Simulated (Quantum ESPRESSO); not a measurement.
# Complex bands of InP (zinc blende type) under compression and tension, part 3 of 4

How does squeezing or stretching InP (zinc blende type) change its quality as a tunnel barrier?

Quantum ESPRESSO 7.5; plane-wave DFT, PBE, GBRV ultrasoft pseudopotentials.

So far: The starting structure; SCF with pw.x, a = 5.602 Å; Complex band structure, a = 5.602 Å.

### 4. Ground state, a = 5.692 Å

File a1.scf.in:

```
&control
  prefix = 'a1.scf'
  outdir = './out'
  pseudo_dir = './pseudo'
  calculation = 'scf'
  tprnfor = .true.
/
&system
  ibrav = 0
  nat = 4
  ntyp = 2
  ecutwfc = 40
  ecutrho = 200
  occupations = 'fixed'
  nbnd = 22
/
&electrons
  conv_thr = 1e-09
  mixing_beta = 0.6
  electron_maxstep = 120
/
ATOMIC_SPECIES
  In  114.8180  in_pbe_v1.4.uspp.F.UPF
  P   30.9738  p_pbe_v1.5.uspp.F.UPF
CELL_PARAMETERS angstrom
  4.02485179851383 0.00000000000000 0.00000000000000
  0.00000000000000 4.02485179851383 0.00000000000000
  0.00000000000000 0.00000000000000 5.69200000000000
ATOMIC_POSITIONS crystal
  In  0.000000000000 0.000000000000 0.000000000000
  P   0.500000000000 0.000000000000 0.250000000000
  In  0.500000000000 0.500000000000 0.500000000000
  P   0.000000000000 0.500000000000 0.750000000000
K_POINTS automatic
  6 6 6 0 0 0
```

Started as:

```bash
OMP_NUM_THREADS=1 mpirun -n 4 pw.x -nk 4 -in a1.scf.in > a1.scf.out
```

What it wrote:

```text
[banner, memory and clock lines left out]
Program PWSCF v.7.5 starts
[...]
Message from routine setup:
[...]
number of electrons       =        36.00
     number of Kohn-Sham states=           22
     kinetic-energy cutoff     =      40.0000  Ry
     charge density cutoff     =     200.0000  Ry
[...]
number of k points=    40
[...]
Dense  grid:    29757 G-vectors     FFT dimensions: (  36,  36,  50)
[...]
Starting wfcs are   26 randomized atomic wfcs
[...]
estimated scf accuracy    <       5.08032353 Ry
[...]
estimated scf accuracy    <       1.28296273 Ry
[...]
estimated scf accuracy    <       0.01990347 Ry
[...]
estimated scf accuracy    <       0.00069353 Ry
[...]
estimated scf accuracy    <       0.00002304 Ry
[...]
estimated scf accuracy    <       0.00000027 Ry
[...]
estimated scf accuracy    <       0.00000013 Ry
[...]
estimated scf accuracy    <       0.00000001 Ry
[...]
highest occupied, lowest unoccupied level (ev):     8.1681    9.3220
!    total energy              =    -298.02639997 Ry
     estimated scf accuracy    <          5.7E-10 Ry
[...]
one-electron contribution =    -102.95336538 Ry
     hartree contribution      =      77.39934520 Ry
     xc contribution           =     -87.70383128 Ry
     ewald contribution        =    -184.76854851 Ry
     convergence has been achieved in   9 iterations
[...]
Total force =     0.000002     Total SCF correction =     0.000020
[...]
```

Run time: 11 s. Hardware: 4 MPI ranks of Intel Xeon at 2.70GHz, shared host; peak memory 0.39 GiB; 43 s of CPU time.

Numbers from this step:

- free energy: -4054.8557 eV
- valence top, on the run's zero: 8.168 eV
- conduction bottom, on the run's zero: 9.322 eV
- gap by band count: 1.154 eV

### 5. Complex band structure, a = 5.692 Å

File a1.cbs.in:

```
&inputcond
  outdir = './out'
  prefixl = 'a1.scf'
  band_file = 'a1.cbs'
  ikind = 0
  ewind = 4.0
  epsproj = 1e-05
  nz1 = 7
  energy0 = 3.0
  denergy = -0.1
/
3
  0.00000000 0.00000000 1.00000000
  0.50000000 0.00000000 1.00000000
  0.50000000 0.50000000 1.00000000
41
```

Started as:

```bash
OMP_NUM_THREADS=1 mpirun -n 4 pwcond.x -in a1.cbs.in > a1.cbs.out
```

What it wrote:

```text
[banner, memory and clock lines left out]
Program PWCOND v.7.5 starts
[citation notice left out]

[...]
./out/a1.scf.save/

     IMPORTANT: XC functional enforced from input :
     Exchange-correlation= PBE
                           (   1   4   3   4   0   0   0)
     Any further DFT definition will be discarded
     Please, verify this is what you really want

     Reading collected, re-writing distributed wavefunctions

===== INPUT FILE containing the left lead =====

     GEOMETRY:

     lattice parameter (alat)  =       7.6059  a.u.
[...]
-0.3103084  -0.0000000   2.9000000
  -0.3324762   0.0000000   2.9000000
   0.3628199   0.0000000   2.9000000
[... further energies and points left out ...]
---  E-Ef =   -0.9000000  k =    0.5000000   0.5000000
---  ie =         40  ik =          3
 Nchannels of the left tip =            0
 Right moving states:
   k1(2pi/a)   k2(2pi/a)   E-Ef (eV)
 Left moving states:
   k1(2pi/a)   k2(2pi/a)   E-Ef (eV)

---  E-Ef =   -1.0000000  k =    0.5000000   0.5000000
---  ie =         41  ik =          3
 Nchannels of the left tip =            0
 Right moving states:
   k1(2pi/a)   k2(2pi/a)   E-Ef (eV)
 Left moving states:
   k1(2pi/a)   k2(2pi/a)   E-Ef (eV)

[...]
```

It took 7 min on 4 MPI ranks; peak memory 0.37 GiB.

Numbers from this step:

* peak of the smallest κ at the zone centre: 0.08 Å⁻¹
* energy of the peak at the zone centre: 0.5 eV

### 6. SCF with pw.x, a = 5.781 Å

a2.scf.in, as its differences from the input of step 4:

```diff
@@ -1,3 +1,3 @@
 &control
-  prefix = 'a1.scf'
+  prefix = 'a2.scf'
   outdir = './out'
@@ -25,5 +25,5 @@
 CELL_PARAMETERS angstrom
-  4.02485179851383 0.00000000000000 0.00000000000000
-  0.00000000000000 4.02485179851383 0.00000000000000
-  0.00000000000000 0.00000000000000 5.69200000000000
+  4.08778430203943 0.00000000000000 0.00000000000000
+  0.00000000000000 4.08778430203943 0.00000000000000
+  0.00000000000000 0.00000000000000 5.78100000000000
 ATOMIC_POSITIONS crystal
```

Started as:

```bash
OMP_NUM_THREADS=1 mpirun -n 4 pw.x -nk 4 -in a2.scf.in > a2.scf.out
```

What it wrote:

```text
[banner, memory and clock lines left out]
Program PWSCF v.7.5 starts
[...]
Message from routine setup:
[...]
number of electrons       =        36.00
     number of Kohn-Sham states=           22
     kinetic-energy cutoff     =      40.0000  Ry
     charge density cutoff     =     200.0000  Ry
[...]
number of k points=    40
[...]
Dense  grid:    31133 G-vectors     FFT dimensions: (  36,  36,  50)
[...]
Starting wfcs are   26 randomized atomic wfcs
[...]
estimated scf accuracy    <       5.04259159 Ry
[...]
estimated scf accuracy    <       1.30277660 Ry
[...]
estimated scf accuracy    <       0.01921398 Ry
[...]
estimated scf accuracy    <       0.00070263 Ry
[...]
estimated scf accuracy    <       0.00002874 Ry
[...]
estimated scf accuracy    <       0.00000043 Ry
[...]
estimated scf accuracy    <       0.00000017 Ry
[...]
estimated scf accuracy    <       0.00000002 Ry
[...]
estimated scf accuracy    <          1.6E-09 Ry
[...]
highest occupied, lowest unoccupied level (ev):     7.5299    8.4392
!    total energy              =    -298.04412666 Ry
     estimated scf accuracy    <          6.0E-11 Ry
[...]
one-electron contribution =    -107.41580671 Ry
     hartree contribution      =      78.89377602 Ry
     xc contribution           =     -87.59810736 Ry
     ewald contribution        =    -181.92398861 Ry
     convergence has been achieved in  10 iterations
[...]
Total force =     0.000001     Total SCF correction =     0.000001
[...]
```

Wall time 21 s (4 MPI ranks); peak memory 0.39 GiB; 82 s of CPU time.

Read from the output:

| Item | Value |
| --- | --- |
| free energy | -4055.0969 eV |
| valence top, on the run's zero | 7.530 eV |
| conduction bottom, on the run's zero | 8.439 eV |
| gap by band count | 0.9093 eV |

The run needed 10 iterations to bring the estimated error under 1e-09 Ry.

### 7. Complex band structure, a = 5.781 Å

a2.cbs.in, as its differences from the input of step 5:

```diff
@@ -2,4 +2,4 @@
   outdir = './out'
-  prefixl = 'a1.scf'
-  band_file = 'a1.cbs'
+  prefixl = 'a2.scf'
+  band_file = 'a2.cbs'
   ikind = 0
```

Started as:

```bash
OMP_NUM_THREADS=1 mpirun -n 4 pwcond.x -in a2.cbs.in > a2.cbs.out
```

What it wrote:

```text
[banner, memory and clock lines left out]
Program PWCOND v.7.5 starts
[citation notice left out]

[...]
./out/a2.scf.save/

     IMPORTANT: XC functional enforced from input :
     Exchange-correlation= PBE
                           (   1   4   3   4   0   0   0)
     Any further DFT definition will be discarded
     Please, verify this is what you really want

     Reading collected, re-writing distributed wavefunctions

===== INPUT FILE containing the left lead =====

     GEOMETRY:

     lattice parameter (alat)  =       7.7248  a.u.
[...]
0.4918991  -0.0000000   2.9000000
  -0.4946756  -0.0000000   2.9000000
   0.4991470  -0.0000000   2.9000000
[... further energies and points left out ...]
---  E-Ef =   -0.9000000  k =    0.5000000   0.5000000
---  ie =         40  ik =          3
 Nchannels of the left tip =            0
 Right moving states:
   k1(2pi/a)   k2(2pi/a)   E-Ef (eV)
 Left moving states:
   k1(2pi/a)   k2(2pi/a)   E-Ef (eV)

---  E-Ef =   -1.0000000  k =    0.5000000   0.5000000
---  ie =         41  ik =          3
 Nchannels of the left tip =            0
 Right moving states:
   k1(2pi/a)   k2(2pi/a)   E-Ef (eV)
 Left moving states:
   k1(2pi/a)   k2(2pi/a)   E-Ef (eV)

[...]
```

Elapsed: 6.8 min, on 4 MPI ranks; peak memory 0.37 GiB; 27 min of CPU time.

The run finished, but its numbers are not taken as the system's. The fault: open channels inside the gap, a failure of the reduced basis.

### 8. SCF with pw.x, a = 5.871 Å

a3.scf.in, as its differences from the input of step 6:

```diff
@@ -1,3 +1,3 @@
 &control
-  prefix = 'a2.scf'
+  prefix = 'a3.scf'
   outdir = './out'
@@ -25,5 +25,5 @@
 CELL_PARAMETERS angstrom
-  4.08778430203943 0.00000000000000 0.00000000000000
-  0.00000000000000 4.08778430203943 0.00000000000000
-  0.00000000000000 0.00000000000000 5.78100000000000
+  4.15142391234622 0.00000000000000 0.00000000000000
+  0.00000000000000 4.15142391234622 0.00000000000000
+  0.00000000000000 0.00000000000000 5.87100000000000
 ATOMIC_POSITIONS crystal
```

Started as:

```bash
OMP_NUM_THREADS=1 mpirun -n 4 pw.x -nk 4 -in a3.scf.in > a3.scf.out
```

What it wrote:

```text
[banner, memory and clock lines left out]
Program PWSCF v.7.5 starts
[...]
Message from routine setup:
[...]
number of electrons       =        36.00
     number of Kohn-Sham states=           22
     kinetic-energy cutoff     =      40.0000  Ry
     charge density cutoff     =     200.0000  Ry
[...]
number of k points=    40
[...]
Dense  grid:    32613 G-vectors     FFT dimensions: (  36,  36,  50)
[...]
Starting wfcs are   26 randomized atomic wfcs
[...]
estimated scf accuracy    <       5.00889470 Ry
[...]
estimated scf accuracy    <       1.32686655 Ry
[...]
estimated scf accuracy    <       0.01864248 Ry
[...]
estimated scf accuracy    <       0.00075076 Ry
[...]
estimated scf accuracy    <       0.00003032 Ry
[...]
estimated scf accuracy    <       0.00000062 Ry
[...]
estimated scf accuracy    <       0.00000042 Ry
[...]
estimated scf accuracy    <          6.0E-09 Ry
[...]
estimated scf accuracy    <          4.9E-09 Ry
[...]
highest occupied, lowest unoccupied level (ev):     6.9279    7.5892
!    total energy              =    -298.05393337 Ry
     estimated scf accuracy    <          4.2E-11 Ry
[...]
one-electron contribution =    -111.79937801 Ry
     hartree contribution      =      80.37811305 Ry
     xc contribution           =     -87.49749925 Ry
     ewald contribution        =    -179.13516916 Ry
     convergence has been achieved in  10 iterations
[...]
Total force =     0.000000     Total SCF correction =     0.000001
[...]
```

Wall time 23 s (4 MPI ranks); peak memory 0.41 GiB.

Numbers from this step:

| Item | Value |
| --- | --- |
| free energy | -4055.2304 eV |
| valence top, on the run's zero | 6.928 eV |
| conduction bottom, on the run's zero | 7.589 eV |
| gap by band count | 0.6613 eV |

### 9. Complex bands with pwcond.x, a = 5.871 Å

a3.cbs.in, as its differences from the input of step 7:

```diff
@@ -2,4 +2,4 @@
   outdir = './out'
-  prefixl = 'a2.scf'
-  band_file = 'a2.cbs'
+  prefixl = 'a3.scf'
+  band_file = 'a3.cbs'
   ikind = 0
```

Started as:

```bash
OMP_NUM_THREADS=1 mpirun -n 4 pwcond.x -in a3.cbs.in > a3.cbs.out
```

What it wrote:

```text
[banner, memory and clock lines left out]
Program PWCOND v.7.5 starts
[citation notice left out]

[...]
./out/a3.scf.save/

     IMPORTANT: XC functional enforced from input :
     Exchange-correlation= PBE
                           (   1   4   3   4   0   0   0)
     Any further DFT definition will be discarded
     Please, verify this is what you really want

     Reading collected, re-writing distributed wavefunctions

===== INPUT FILE containing the left lead =====

     GEOMETRY:

     lattice parameter (alat)  =       7.8451  a.u.
[...]
0.3558243   0.0000000   2.9000000
 Left moving states:
   k1(2pi/a)   k2(2pi/a)   E-Ef (eV)
  -0.3558243   0.0000000   2.9000000
[... further energies and points left out ...]
---  E-Ef =   -0.9000000  k =    0.5000000   0.5000000
---  ie =         40  ik =          3
 Nchannels of the left tip =            0
 Right moving states:
   k1(2pi/a)   k2(2pi/a)   E-Ef (eV)
 Left moving states:
   k1(2pi/a)   k2(2pi/a)   E-Ef (eV)

---  E-Ef =   -1.0000000  k =    0.5000000   0.5000000
---  ie =         41  ik =          3
 Nchannels of the left tip =            0
 Right moving states:
   k1(2pi/a)   k2(2pi/a)   E-Ef (eV)
 Left moving states:
   k1(2pi/a)   k2(2pi/a)   E-Ef (eV)

[...]
```

It took 5.9 min on 4 MPI ranks; peak memory 0.38 GiB; 23 min of CPU time.

Read from the output:

```
peak of the smallest κ at the zone centre : 0.048 Å⁻¹
energy of the peak at the zone centre     : 0.3 eV
peak of the smallest κ at (1/2, 0)        : 0.177 Å⁻¹
```

### 10. SCF with pw.x, a = 5.96 Å

a4.scf.in, as its differences from the input of step 8:

```diff
@@ -1,3 +1,3 @@
 &control
-  prefix = 'a3.scf'
+  prefix = 'a4.scf'
   outdir = './out'
@@ -25,5 +25,5 @@
 CELL_PARAMETERS angstrom
-  4.15142391234622 0.00000000000000 0.00000000000000
-  0.00000000000000 4.15142391234622 0.00000000000000
-  0.00000000000000 0.00000000000000 5.87100000000000
+  4.21435641587182 0.00000000000000 0.00000000000000
+  0.00000000000000 4.21435641587182 0.00000000000000
+  0.00000000000000 0.00000000000000 5.96000000000000
 ATOMIC_POSITIONS crystal
```

Started as:

```bash
OMP_NUM_THREADS=1 mpirun -n 4 pw.x -nk 4 -in a4.scf.in > a4.scf.out
```

What it wrote:

```text
[banner, memory and clock lines left out]
Program PWSCF v.7.5 starts
[...]
Message from routine setup:
[...]
number of electrons       =        36.00
     number of Kohn-Sham states=           22
     kinetic-energy cutoff     =      40.0000  Ry
     charge density cutoff     =     200.0000  Ry
[...]
number of k points=    40
[...]
Dense  grid:    34007 G-vectors     FFT dimensions: (  36,  36,  54)
[...]
Starting wfcs are   26 randomized atomic wfcs
[...]
estimated scf accuracy    <       4.97909270 Ry
[...]
estimated scf accuracy    <       1.35660618 Ry
[...]
estimated scf accuracy    <       0.01815797 Ry
[...]
estimated scf accuracy    <       0.00082884 Ry
[...]
estimated scf accuracy    <       0.00003103 Ry
[...]
estimated scf accuracy    <       0.00000114 Ry
[...]
estimated scf accuracy    <       0.00000061 Ry
[...]
estimated scf accuracy    <       0.00000003 Ry
[...]
estimated scf accuracy    <          7.6E-09 Ry
[...]
highest occupied, lowest unoccupied level (ev):     6.3719    6.7898
!    total energy              =    -298.05682284 Ry
     estimated scf accuracy    <          6.9E-11 Ry
[...]
one-electron contribution =    -116.01354224 Ry
     hartree contribution      =      81.82078889 Ry
     xc contribution           =     -87.40390537 Ry
     ewald contribution        =    -176.46016412 Ry
     convergence has been achieved in  10 iterations
[...]
Total force =     0.000000     Total SCF correction =     0.000002
[...]
```

It took 29 s on 4 MPI ranks; peak memory 0.42 GiB.

Numbers from this step:

* free energy: -4055.2697 eV
* valence top, on the run's zero: 6.372 eV
* conduction bottom, on the run's zero: 6.790 eV
* gap by band count: 0.4178 eV

### 11. Complex band structure, a = 5.96 Å

a4.cbs.in, as its differences from the input of step 9:

```diff
@@ -2,4 +2,4 @@
   outdir = './out'
-  prefixl = 'a3.scf'
-  band_file = 'a3.cbs'
+  prefixl = 'a4.scf'
+  band_file = 'a4.cbs'
   ikind = 0
```

Started as:

```bash
OMP_NUM_THREADS=1 mpirun -n 4 pwcond.x -in a4.cbs.in > a4.cbs.out
```

What it wrote:

```text
[banner, memory and clock lines left out]
Program PWCOND v.7.5 starts
[citation notice left out]

[...]
./out/a4.scf.save/

     IMPORTANT: XC functional enforced from input :
     Exchange-correlation= PBE
                           (   1   4   3   4   0   0   0)
     Any further DFT definition will be discarded
     Please, verify this is what you really want

     Reading collected, re-writing distributed wavefunctions

===== INPUT FILE containing the left lead =====

     GEOMETRY:

     lattice parameter (alat)  =       7.9640  a.u.
[...]
Left moving states:
   k1(2pi/a)   k2(2pi/a)   E-Ef (eV)
  -0.1269125  -0.0000000   2.9000000
  -0.3879840  -0.0000000   2.9000000
[... further energies and points left out ...]
---  E-Ef =   -0.9000000  k =    0.5000000   0.5000000
---  ie =         40  ik =          3
 Nchannels of the left tip =            0
 Right moving states:
   k1(2pi/a)   k2(2pi/a)   E-Ef (eV)
 Left moving states:
   k1(2pi/a)   k2(2pi/a)   E-Ef (eV)

---  E-Ef =   -1.0000000  k =    0.5000000   0.5000000
---  ie =         41  ik =          3
 Nchannels of the left tip =            0
 Right moving states:
   k1(2pi/a)   k2(2pi/a)   E-Ef (eV)
 Left moving states:
   k1(2pi/a)   k2(2pi/a)   E-Ef (eV)

[...]
```

Wall time 7 min (4 MPI ranks); peak memory 0.34 GiB; 28 min of CPU time.

The run finished, but its numbers are not taken as the system's. The fault: open channels inside the gap, a failure of the reduced basis.

### 12. Ground state, a = 6.049 Å

a5.scf.in, as its differences from the input of step 10:

```diff
@@ -1,3 +1,3 @@
 &control
-  prefix = 'a4.scf'
+  prefix = 'a5.scf'
   outdir = './out'
@@ -25,5 +25,5 @@
 CELL_PARAMETERS angstrom
-  4.21435641587182 0.00000000000000 0.00000000000000
-  0.00000000000000 4.21435641587182 0.00000000000000
-  0.00000000000000 0.00000000000000 5.96000000000000
+  4.27728891939743 0.00000000000000 0.00000000000000
+  0.00000000000000 4.27728891939743 0.00000000000000
+  0.00000000000000 0.00000000000000 6.04900000000000
 ATOMIC_POSITIONS crystal
```

Started as:

```bash
OMP_NUM_THREADS=1 mpirun -n 4 pw.x -nk 4 -in a5.scf.in > a5.scf.out
```

What it wrote:

```text
[banner, memory and clock lines left out]
Program PWSCF v.7.5 starts
[...]
Message from routine setup:
[...]
number of electrons       =        36.00
     number of Kohn-Sham states=           22
     kinetic-energy cutoff     =      40.0000  Ry
     charge density cutoff     =     200.0000  Ry
[...]
number of k points=    40
[...]
Dense  grid:    35731 G-vectors     FFT dimensions: (  40,  40,  54)
[...]
Starting wfcs are   26 randomized atomic wfcs
[...]
estimated scf accuracy    <       4.95245242 Ry
[...]
estimated scf accuracy    <       1.38896813 Ry
[...]
estimated scf accuracy    <       0.01780811 Ry
[...]
estimated scf accuracy    <       0.00090830 Ry
[...]
estimated scf accuracy    <       0.00003161 Ry
[...]
estimated scf accuracy    <       0.00000258 Ry
[...]
estimated scf accuracy    <       0.00000035 Ry
[...]
estimated scf accuracy    <       0.00000065 Ry
[...]
estimated scf accuracy    <          5.1E-09 Ry
[...]
estimated scf accuracy    <          1.6E-09 Ry
[...]
highest occupied, lowest unoccupied level (ev):     5.8518    6.0300
!    total energy              =    -298.05390990 Ry
     estimated scf accuracy    <          2.0E-11 Ry
[...]
one-electron contribution =    -120.11390782 Ry
     hartree contribution      =      83.23971070 Ry
     xc contribution           =     -87.31583806 Ry
     ewald contribution        =    -173.86387472 Ry
     convergence has been achieved in  11 iterations
[...]
Total force =     0.000000     Total SCF correction =     0.000002
[...]
```

It took 24 s on 4 MPI ranks; peak memory 0.43 GiB; 92 s of CPU time.

Read from the output:

```
free energy                          : -4055.2300 eV
valence top, on the run's zero       : 5.852 eV
conduction bottom, on the run's zero : 6.030 eV
gap by band count                    : 0.1782 eV
```

### 13. Complex band structure, a = 6.049 Å

a5.cbs.in, as its differences from the input of step 11:

```diff
@@ -2,4 +2,4 @@
   outdir = './out'
-  prefixl = 'a4.scf'
-  band_file = 'a4.cbs'
+  prefixl = 'a5.scf'
+  band_file = 'a5.cbs'
   ikind = 0
```

Started as:

```bash
OMP_NUM_THREADS=1 mpirun -n 4 pwcond.x -in a5.cbs.in > a5.cbs.out
```

What it wrote:

```text
[banner, memory and clock lines left out]
Program PWCOND v.7.5 starts
[citation notice left out]

[...]
./out/a5.scf.save/

     IMPORTANT: XC functional enforced from input :
     Exchange-correlation= PBE
                           (   1   4   3   4   0   0   0)
     Any further DFT definition will be discarded
     Please, verify this is what you really want

     Reading collected, re-writing distributed wavefunctions

===== INPUT FILE containing the left lead =====

     GEOMETRY:

     lattice parameter (alat)  =       8.0829  a.u.
[...]
-0.3034011  -0.0000000  -1.0000000
 Left moving states:
   k1(2pi/a)   k2(2pi/a)   E-Ef (eV)
  -0.0171461   0.0000000  -1.0000000
  -0.0358052  -0.0000000  -1.0000000
   0.0409420  -0.0000000  -1.0000000
  -0.0647917   0.0000000  -1.0000000
  -0.0802174  -0.0000000  -1.0000000
  -0.0826611   0.0000000  -1.0000000
  -0.0860293   0.0000000  -1.0000000
  -0.0863765  -0.0000000  -1.0000000
  -0.0864030  -0.0000000  -1.0000000
  -0.0864099  -0.0000000  -1.0000000
  -0.0864115  -0.0000000  -1.0000000
  -0.0864121  -0.0000000  -1.0000000
  -0.0864121  -0.0000000  -1.0000000
   0.1417086  -0.0000000  -1.0000000
   0.2733461  -0.0000000  -1.0000000
   0.3033311  -0.0000000  -1.0000000

[...]
```

The job ended after 6.8 min (4 MPI ranks; peak memory 0.42 GiB; 27 min of CPU time).

This step gave:

| Property | Result |
| --- | --- |
| peak of the smallest κ at the zone centre | 0.013 Å⁻¹ |
| peak of the smallest κ at (1/2, 0) | 0.163 Å⁻¹ |

[end of part 3 of 4]

[Logs are printed without paths, hosts, clocks, repeated set-up lines and the standing remarks that a program may print on its own settings, such as how far it seeks lower states.]

[Hosts, paths, dates, database ids (printed as entryN), source tags and the programs' standing remarks are cut or masked in the printed files.]

[Maps of the electrostatic potential energy from the unnamed code leave out the sawtooth potential of an applied field or a dipole correction, so their vacuum need not be flat; planar profiles and work functions include it.]
